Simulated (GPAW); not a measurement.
Records of electronic-structure calculations.

```xyz
5
Lattice="3.435 0.000 0.000 -1.718 2.975 0.000 0.000 0.000 21.968" Properties=species:S:1:pos:R:3 subject="Work function of Zr2CCl2 MXene monolayer at several levels" method="GPAW, PAW setups; slab in vacuum (and 2 further levels or steps)" program="GPAW 26.7.0" settings_of_one_run="mode pw, cutoff 500 eV, PBE, k mesh (12, 12), fermi-dirac smearing, smearing width 0.05 eV, nbands 160, dipole on, probe 5.8 Å, vac 8 Å" cost="9 runs, 18 min in all on 1 thread of Intel Xeon 6975P-C (Granite Rapids), shared host (the runs of this entry)" notes="The layer’s cell and atoms come from the relaxation; spin-orbit coupling and temperature are left out." work_function_upper_and_lower_face="4.319 and 4.331 eV" dipole_along_the_normal="7.0e-4 e Å"
Cl    0.000    1.983    8.000
Zr    1.718    0.992    9.789
C     0.000    0.000   10.984
Zr    0.000    1.983   12.179
Cl    1.718    0.992   13.968
```

[Logs are printed without paths, hosts, clocks, repeated set-up lines and the standing remarks that a program may print on its own settings, such as how far it seeks lower states.]

[Hosts, paths, dates, database ids (printed as entryN), source tags and the programs' standing remarks are cut or masked in the printed files.]
